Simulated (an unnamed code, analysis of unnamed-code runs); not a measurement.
**Li2O (Fm-3m): the host for defect calculations**

Aim: the runs on the perfect crystal Li2O (Fm-3m) that a defect calculation needs first.

Calculated with the unnamed code; plane-wave PAW DFT, LDA; single point of the host's primitive cell on a dense mesh, in the first sound run; inputs show where later runs differ.

Report form: the programs' logs are mostly left out.

### Step 1. The structure

The structure is cubic, space group Fm-3m (No. 225). The conventional cell has a = 4.494 Å, b = 4.494 Å, c = 4.494 Å, α = 90.00°, β = 90.00°, γ = 90.00°. Nearest to Li lie 4 O at 1.95 Å. O has 8 Li at 1.95 Å nearest. Farther neighbours and most contacts between anions are not listed.

### Step 2. Primitive cell on a dense mesh

A dense mesh gives the host's converged energy, against which the supercell's sampling is tested.

The input, dense/input.yaml:

```yaml
crystal:
  lattice:
    - [0.0, 2.2469539386, 2.2469539386]
    - [2.2469539386, 0.0, 2.2469539386]
    - [2.2469539386, 2.2469539386, 0.0]
  atoms:
    - { symbol: Li, position: [0.75, 0.75, 0.75] }
    - { symbol: Li, position: [0.25, 0.25, 0.25] }
    - { symbol: O, position: [0.0, 0.0, 0.0] }
basis:
  ecutwfc: 420
  xc_grid: 2
hamiltonian:
  xc: lda
kpoints:
  mp_grid: { grid: [11, 11, 11] }
scf:
  occupations: { method: fermi_dirac, width: 0.01 }
  max_iter: 80
```

On the command line:

```console
$ dft run input.yaml --threads 4 --pin off --max-ram 7536MiB --backend cpu --events-out ev --progress --plain --runs-dir out
```

Elapsed: 0.23 s, on 4 threads of AMD EPYC 9B14 (Zen 4), shared host; peak memory 0.33 GiB; 0.56 s of CPU time.

### Step 3. Self-consistent run

This step: plane-wave PAW DFT, LDA; single point of the defect-free supercell, a test of its k-points (unnamed code).

System of this step: Li2O (Fm-3m). The cell holds 96 atoms: 64 Li and 32 O. Its edges and angles: a = 8.988 Å, b = 8.988 Å, c = 8.988 Å, α = 90.0°, β = 90.0°, γ = 90.0°.

The input, pristine.sampling/input.yaml:

```yaml
crystal:
  lattice:
    - [8.9878157545, 0.0, 0.0]
    - [0.0, 8.9878157545, 0.0]
    - [0.0, 0.0, 8.9878157545]
  atoms:
    - { symbol: Li, position: [0.125, 0.125, 0.375] }
    - { symbol: Li, position: [0.125, 0.375, 0.125] }
    - { symbol: Li, position: [0.375, 0.125, 0.125] }
    - { symbol: Li, position: [0.375, 0.375, 0.375] }
    - { symbol: Li, position: [0.125, 0.125, 0.125] }
    - { symbol: Li, position: [0.125, 0.375, 0.375] }
    - { symbol: Li, position: [0.375, 0.125, 0.375] }
    - { symbol: Li, position: [0.375, 0.375, 0.125] }
    - { symbol: O, position: [0.0, 0.0, 0.0] }
    - { symbol: O, position: [0.0, 0.25, 0.25] }
    - { symbol: O, position: [0.25, 0.0, 0.25] }
    - { symbol: O, position: [0.25, 0.25, 0.0] }
    - { symbol: Li, position: [0.125, 0.125, 0.875] }
    - { symbol: Li, position: [0.125, 0.375, 0.625] }
    - { symbol: Li, position: [0.375, 0.125, 0.625] }
    - { symbol: Li, position: [0.375, 0.375, 0.875] }
    - { symbol: Li, position: [0.125, 0.125, 0.625] }
    - { symbol: Li, position: [0.125, 0.375, 0.875] }
    - { symbol: Li, position: [0.375, 0.125, 0.875] }
    - { symbol: Li, position: [0.375, 0.375, 0.625] }
    - { symbol: O, position: [0.0, 0.0, 0.5] }
    - { symbol: O, position: [0.0, 0.25, 0.75] }
    - { symbol: O, position: [0.25, 0.0, 0.75] }
    - { symbol: O, position: [0.25, 0.25, 0.5] }
    - { symbol: Li, position: [0.125, 0.625, 0.375] }
    - { symbol: Li, position: [0.125, 0.875, 0.125] }
    - { symbol: Li, position: [0.375, 0.625, 0.125] }
    - { symbol: Li, position: [0.375, 0.875, 0.375] }
    - { symbol: Li, position: [0.125, 0.625, 0.125] }
    - { symbol: Li, position: [0.125, 0.875, 0.375] }
[... 60 atom lines left out ...]
    - { symbol: Li, position: [0.875, 0.625, 0.875] }
    - { symbol: Li, position: [0.875, 0.875, 0.625] }
    - { symbol: O, position: [0.5, 0.5, 0.5] }
    - { symbol: O, position: [0.5, 0.75, 0.75] }
    - { symbol: O, position: [0.75, 0.5, 0.75] }
    - { symbol: O, position: [0.75, 0.75, 0.5] }
basis:
  ecutwfc: 420
  xc_grid: 2
hamiltonian:
  xc: lda
kpoints:
  mp_grid: { grid: [1, 1, 1] }
scf:
  occupations: { method: fermi_dirac, width: 0.01 }
  max_iter: 80
```

It took 2.1 s on 4 threads; peak memory 0.89 GiB; 6.9 s of CPU time.

This step gave:

| Item | Value |
| --- | --- |
| energy over dense mesh | 0.002785 eV/atom |

### Step 4. Defect free supercell relaxed from its symmetric sites

This cell, the one that will hold the defects, is built from the relaxed host. Symmetry fixes every atom, so this run gives the energy of the symmetric cell at the supercell's k-points, the reference for the test of stability.

This step: plane-wave PAW DFT, LDA; relaxation of the defect-free supercell from its symmetric sites (unnamed code).

pristine.symmetric/input.yaml, as its differences from pristine.sampling/input.yaml of step 3:

```diff
@@ -53 +53,12 @@
   max_iter: 80
+output:
+  forces: true
+relax:
+  f_tol: 0.01
+  max_steps: 60
+  escape_saddle: false
+checkpoint:
+  write: "../pristine.symmetric.run"
+  compress: false
+  write_wavefunctions: false
+  write_every: 100000
```

Run time: 2.9 s. Hardware: 4 threads; peak memory 0.93 GiB; 9.5 s of CPU time.

The forces vanish from the start, and no atom moves.

### Step 5. Defect free supercell relaxed from displaced atoms

This step: plane-wave PAW DFT, LDA; relaxation of the defect-free supercell from random displacements, a test of the host's stability (unnamed code).

pristine.rattled/input.yaml, as its differences from pristine.symmetric/input.yaml of step 4:

```diff
@@ -57,6 +57,6 @@
   f_tol: 0.01
-  max_steps: 60
-  escape_saddle: false
+  max_steps: 120
+  random_displacement: { amplitude: 0.08, seed: 57 }
 checkpoint:
-  write: "../pristine.symmetric.run"
+  write: "../pristine.rattled.run"
   compress: false
```

Run time: 13 s. Hardware: 4 threads; peak memory 0.95 GiB.

Relaxation path:

```
step  energy less that of the first step (eV)  largest force component (eV/Å)
   1                                   0.0000                          1.1242
   2                                  -1.3944                          0.7835
   3                                  -2.4042                          0.0155
   4                                  -2.4042                          0.0155
   5                                  -2.4056                          0.0007
```

The relaxation ends 25 meV an atom lower than the displaced start, with a largest force component of 6.9e-4 eV/Å.

### Step 6. Summary of results

```json
{
 "supercell relaxed in its symmetry less the displaced and relaxed one": "0.000 eV",
 "energy an atom at the zone centre alone less that on the dense mesh": "0.003 eV"
}
```

In words: Step 5: The energy fell by 2.406 eV from the randomly displaced start; the atoms end within 0.005 Å of the sites as typed, once the mean shift is taken out. The displaced cell ends within 0.01 eV of the symmetric one relaxed in its symmetry, so no lower structure shows in this supercell. All at zero temperature.

[Logs are printed without paths, hosts, clocks, repeated set-up lines and the standing remarks that a program may print on its own settings, such as how far it seeks lower states.]

[Hosts, paths, dates, database ids (printed as entryN), source tags and the programs' standing remarks are cut or masked in the printed files.]

[Runs of the host that timed out are not shown.]

[For some hosts the program warned that the k-mesh of the response run may be too coarse for force constants and the static dielectric constant; such warnings are not always shown.]
